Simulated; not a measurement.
TiGe (model cell, started as NiAs type): from the cell to its phonons. It takes space group P6_3/mmc (No. 194, hexagonal). Conventional cell: a = 3.536 Å, b = 3.536 Å, c = 6.417 Å, α = 90.00°, β = 90.00°, γ = 120.00°. Nearest to Ti lie 6 Ge at 2.60 Å. Nearest to Ge lie 6 Ti at 2.60 Å. Farther neighbours are not listed. The calculation used DFT PBEsol, scalar-relativistic, plane waves, PAW, with cutoff 420 eV, 12×12×6 k-mesh, 3×3×1 q-mesh, Methfessel-Paxton occupations, smearing width 0.15 eV in one of its runs. The space group (within 0.01 Å) is P6_3/mmc, the volume per atom is 17.4 Å³ and the electronic character is no gap on this mesh. The highest optical mode at the zone centre (no LO-TO term) is 319 cm⁻¹. The lowest optical zone-centre mode is 156 cm⁻¹ and the lowest mode on the q mesh (acoustic modes at Γ apart) is 80.7 cm⁻¹. The imaginary modes on the 3×3×1 q mesh are none. It took 2 runs, 8.8 min in all on 4 threads of Arm Neoverse V2, shared host (the runs of this entry). The structure is a minimum as far as tested: no mode is imaginary at the 3 irreducible wavevectors of the 3×3×1 mesh, and the softest away from the acoustic zeros lies at 81 cm⁻¹. The optical modes at Γ span 156 to 319 cm⁻¹. The structure was built from a prototype and need not be the compound's stable phase. The q mesh is too sparse to interpolate, so only the solved wavevectors are given. With no gap, or one that is small against the smearing, the frequencies hang on the k mesh and the smearing, most of all near Kohn anomalies. The starting cell was built on a prototype and not taken from a measurement, so the phase need not exist. These are harmonic frequencies at zero temperature: anharmonic shifts, linewidths and thermal expansion are left out.

[Hosts, paths, dates, database ids (printed as entryN), source tags and the programs' standing remarks are cut or masked in the printed files.]
